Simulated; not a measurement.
# Electron–phonon scattering in TiCo (Pm-3m), part 4 of 5

Question: is the lattice of TiCo (Pm-3m) stable, and if so, what are its coupling constant and resistivity?

DFT PBE, scalar-relativistic, plane waves, PAW; PAW set soft_1.

So far, resistivity at 300 K (μΩ cm): step 5 (electron–phonon run: q 2×2×2, k 8×8×8, scattering 12×12×12) 18.2; step 6 (scattering mesh 20×20×20) 17.1. Also log mean phonon energy ħω_log, spin up (meV): step 5 21.2; step 6 21.2. The relaxed cell has a = 2.985 Å (conventional setting).

### Step 7. Electron–phonon run: q 3×3×3, k 9×9×9, scattering 16×16×16

The next rung changes the q mesh, which sets the reach of the force constants and couplings; the k mesh of the density and its response; the scattering mesh, which samples the Fermi surface.

Input file input.yaml:

```yaml
crystal:
  lattice:
    - [2.9853474129, 0.0, 0.0]
    - [0.0, 2.9853474129, 0.0]
    - [0.0, 0.0, 2.9853474129]
  atoms:
    - { symbol: Ti, position: [0.0, 0.0, 0.0] }
    - { symbol: Co, position: [0.5, 0.5, 0.5], spin: 1.09 }
kpoints:
  mp_grid: { grid: [9, 9, 9] }
hamiltonian:
  xc: pbe
  pseudopotentials: { kind: paw, paw: { folder: soft_1 } }
scf:
  occupations: { method: gaussian, width: 0.15 }
output:
  eigenvalues: true
  populations: true
magnetization:
  spin_polarized: true
phonons:
  method: dfpt
  qmesh: [3, 3, 3]
  temperatures: { t_max: 1000, t_step: 50 }
  qpath:
    path:
      - [[0.0, 0.0, 0.0], [0.0, 0.5, 0.0], [0.5, 0.5, 0.0], [0.0, 0.0, 0.0], [0.5, 0.5, 0.5], [0.0, 0.5, 0.0]]
      - [[0.5, 0.5, 0.5], [0.5, 0.5, 0.0]]
    npoints: 10
  electrical_resistivity:
    mesh: [16, 16, 16]
    temperatures: [20.0, 50.0, 77.0, 100.0, 150.0, 200.0, 300.0, 400.0, 600.0, 800.0]
```

The run is started by

```
dft run input.yaml --threads 4 --pin off --max-ram 20480MiB --backend cpu --events-out ev --progress --plain --runs-dir out
```

Numbers of over 12 decimals in the logs are rounded to 6 here.

What it wrote:

```text
[...]
Crystal: 2 atoms, lattice volume = 26.606 Å³
Basis set: ecut = 420 eV, 485 PW (Γ), exchange–correlation on 40×40×40 points (8 copies of the dense FFT grid, shifted against one another)
Bands: 20, of which v1, the nominal top of the filled ones, is band 15 counted from 1 (14 counted from 0)
Symmetry: 48 space group operations
[...]
k-points: 35 of 729
[...]
Starting moments: Σ|m| = 1.09 μB on 1 of 2 sites
[...]
SCF 1 converged in 13 iterations: F = -7626.639161 eV  dr2 = 5.17e-10
[...]
SCF iter   6: F=-7626.639161 eV  HF=-7626.639161 eV  |F-HF|=4.55e-12  |Δ(HF+E_count)|=  1.82e-12  Δρ=8.93e-8 (↑8.93e-8 ↓7.67e-8)  dr2=6.79e-12  dr2_m=5.76e-14  M=0.815 μB ∫|m|=1.030 μB  ethr=1.00e-12  ⟨swp⟩=3.2  Hψ=4878  notcnv=0
SCF 2 converged in 6 iterations: F = -7626.639161 eV  dr2 = 6.79e-12
[...]
SCF iter   4: F=-7626.639161 eV  HF=-7626.639161 eV  |F-HF|=9.09e-13  |Δ(HF+E_count)|=  1.36e-11  Δρ=3.01e-8 (↑3.01e-8 ↓2.29e-8)  dr2=8.39e-13  dr2_m=3.93e-14  M=0.815 μB ∫|m|=1.030 μB  ethr=1.00e-12  ⟨swp⟩=1.8  Hψ=3317  notcnv=0
SCF 3 converged in 4 iterations: F = -7626.639161 eV  dr2 = 8.39e-13
[...]
SCF iter   6: F=-7626.639161 eV  HF=-7626.639161 eV  |F-HF|=7.28e-12  |Δ(HF+E_count)|=  1.82e-12  Δρ=8.88e-8 (↑8.88e-8 ↓7.71e-8)  dr2=6.73e-12  dr2_m=5.65e-14  M=0.815 μB ∫|m|=1.030 μB  ethr=1.00e-12  ⟨swp⟩=1.0  Hψ=3082  notcnv=0
SCF 4 converged in 6 iterations: F = -7626.639161 eV  dr2 = 6.73e-12
[...]
SCF converged after 6 iterations
Magnetization: 0.8146 μB (14.9073 up, 14.0927 down)
Absolute magnetization: 1.0360 μB (∫|ρ↑−ρ↓|, with the PAW one-centre terms)
[...]
Per-site moments (μB) at R_I (Å): [(-0.029403, 1.066472), (0.915863, 1.066472)]
Free energy (F): -7626.639161 eV
[...]
Internal energy: -7626.616160 eV  (E = F + TS)
E sigma→0 (E₀):  -7626.627661 eV
Entropy (-TS):   -0.023001 eV (-11.501 meV/atom)
Fermi energy:    16.629956 eV
[...]
--- Band table (eV; the first three rows and the last of 70) ---
  k-point 0 ↑: bands = [... 11 lower, 14.7504, 14.7504, 14.7504, 17.1124, 17.1124, 19.3034, 19.3034, 19.3034, ... 1 higher]
  k-point 1 ↑: bands = [... 11 lower, 14.7326, 14.7326, 14.7891, 17.0068, 17.1518, 18.9868, 18.9868, 19.2556, ... 1 higher]
  k-point 2 ↑: bands = [... 11 lower, 14.6925, 14.6925, 14.8908, 16.7116, 17.1682, 18.3181, 18.3181, 19.1306, ... 1 higher]
  k-point 34 ↓: bands = [... 11 lower, 14.5128, 14.5616, 14.5616, 16.6982, 16.6982, 19.6115, 19.6115, 23.4821, ... 1 higher]
[...]
ASR residual: 4.437e-5 → 0.000e0 eV/Å²; symmetrization residual: 1.432e-7 eV/Å²
  ASR residual per site (eV/Å²): 4.44e-5 4.21e-5
  Γ frequencies (cm⁻¹): 0.00 0.00 0.00 227.57 227.57 227.57
--- Phonons (arbitrary-q DFPT): 4 irreducible q on the 3×3×3 mesh ---
[...]
interpolated dispersion: 62 rows × 6 modes
[...]
--- Electrical resistivity: potentials and phonons of a 3×3×3 supercell ---
[...]
at the Fermi level of each mesh (of a tensor a third of its trace):
[...]
16×16×16     up              1.2816              4.3061    0.5745    0.6079          20.006
       16×16×16   down              0.3915              2.1801    0.2145    0.2691          21.378
          8×8×8     up              1.3372              4.2866    0.5927    0.6398          20.143
          8×8×8   down              1.1253              2.3502    0.3530    0.6962          20.795
          4×4×4     up              0.8759              2.3699    0.3620    0.4201          19.716
          4×4×4   down              2.6327              1.5550    0.3902    1.3101          25.881
  resistivity on the deck's mesh, µΩ·cm:
[...]
20.00     5.5225e-3              no     5.5225e-3     5.5225e-3     5.5225e-3       1.1761e-2         9.1421e-3
     50.00     5.9135e-1              no     5.9135e-1     5.9135e-1     5.9135e-1       9.2334e-1         6.0054e-1
     77.00      2.4169e0              no      2.4169e0      2.4169e0      2.4169e0        3.0791e0          2.3356e0
    100.00      4.5000e0              no      4.5000e0      4.5000e0      4.4999e0        5.2921e0          4.2876e0
    150.00      9.2486e0              no      9.2486e0      9.2486e0      9.2486e0        1.0236e1          8.7367e0
    200.00      1.3698e1              no      1.3698e1      1.3698e1      1.3698e1        1.5017e1          1.2909e1
    300.00      2.1771e1              no      2.1771e1      2.1771e1      2.1771e1        2.4146e1          2.0479e1
    400.00      2.9199e1              no      2.9199e1      2.9199e1      2.9199e1        3.3021e1          2.7450e1
    600.00      4.2922e1              no      4.2922e1      4.2922e1      4.2922e1        5.0769e1          4.0376e1
    800.00      5.5448e1              no      5.5448e1      5.5448e1      5.5448e1        6.8716e1          5.2257e1
[...]
vibrations of 27 cells: unjudged by the run; compare a larger repeat
[...]
--- Löwdin populations: 2 sites ---
  site symbol       q [e]    m [muB]
     0     Ti     11.8571    -0.0480
     1     Co     16.7838     0.9067
  spilling = 0.012382 (of n_electrons = 29.000000)
```

Elapsed: 2.4 min, on 4 threads of Arm Neoverse V2, shared host; peak memory 1.8 GiB.

Numbers from this step:

```
magnetization                                     : 0.8146 μB
absolute magnetization                            : 1.036 μB
site moments                                      : -0.02940, 0.9159 μB
zero point energy                                 : 0.06983 eV/cell
highest frequency, solved or plainly interpolated : 303.2 cm⁻¹
Debye temperature (second moment)                 : 364 K
resistivity at 300 K                              : 21.77 μΩ cm
resistivity times mean free path                  : 8.674, 8.674, 8.674 × 10⁻¹⁶ Ω m² (xx, yy, zz)
coupling λ by branch                              : 0.107, 0.112, 0.114, 0.053, 0.0518, 0.0522 (branches by rank of frequency)
coupling constant λ, spin up                      : 0.5745
coupling constant λ, spin down                    : 0.2145
log mean phonon energy ħω_log, spin up            : 20.01 meV
log mean phonon energy ħω_log, spin down          : 21.38 meV
density of states at the Fermi level, spin up     : 1.282 states/eV a spin and cell
density of states at the Fermi level, spin down   : 0.3915 states/eV a spin and cell
transport coupling constant λ_tr, spin up         : 0.6079, 0.6079, 0.6079 (xx, yy, zz)
```

Resistivity, by row:

| T (K) | ρ_xx (μΩ cm) | ρ_yy | ρ_zz | ρ by Ziman's lowest order, mean | ρ by relaxation times, mean | within 2 % of the coarser mesh |
| --- | --- | --- | --- | --- | --- | --- |
| 20 | 0.005522 | 0.005522 | 0.005522 | 0.01176 | 0.009142 | no |
| 50 | 0.5914 | 0.5914 | 0.5914 | 0.9233 | 0.6005 | no |
| 77 | 2.417 | 2.417 | 2.417 | 3.079 | 2.336 | no |
| 100 | 4.5 | 4.5 | 4.5 | 5.292 | 4.288 | no |
| 150 | 9.249 | 9.249 | 9.249 | 10.24 | 8.737 | no |
| 200 | 13.7 | 13.7 | 13.7 | 15.02 | 12.91 | no |
| 300 | 21.77 | 21.77 | 21.77 | 24.15 | 20.48 | no |
| 400 | 29.2 | 29.2 | 29.2 | 33.02 | 27.45 | no |
| 600 | 42.92 | 42.92 | 42.92 | 50.77 | 40.38 | no |
| 800 | 55.45 | 55.45 | 55.45 | 68.72 | 52.26 | no |

By its own test the run is not converged in the mesh. λ = 0.490 and 21.8 μΩ cm at 300 K, against 0.551 and 18.2 in the run with q 2×2×2, k 8×8×8, scattering 12×12×12 (-11.1 % and +19.4 %). By the run's own test λ of one spin channel moves by 65 % between its two finest scattering meshes. A coarser mesh gave an imaginary mode at a wavevector that this mesh lacks.

(Part 4 of 5 ends here.)

[Logs are printed without paths, hosts, clocks, repeated set-up lines and the standing remarks that a program may print on its own settings, such as how far it seeks lower states.]

[Hosts, paths, dates, database ids (printed as entryN), source tags and the programs' standing remarks are cut or masked in the printed files.]
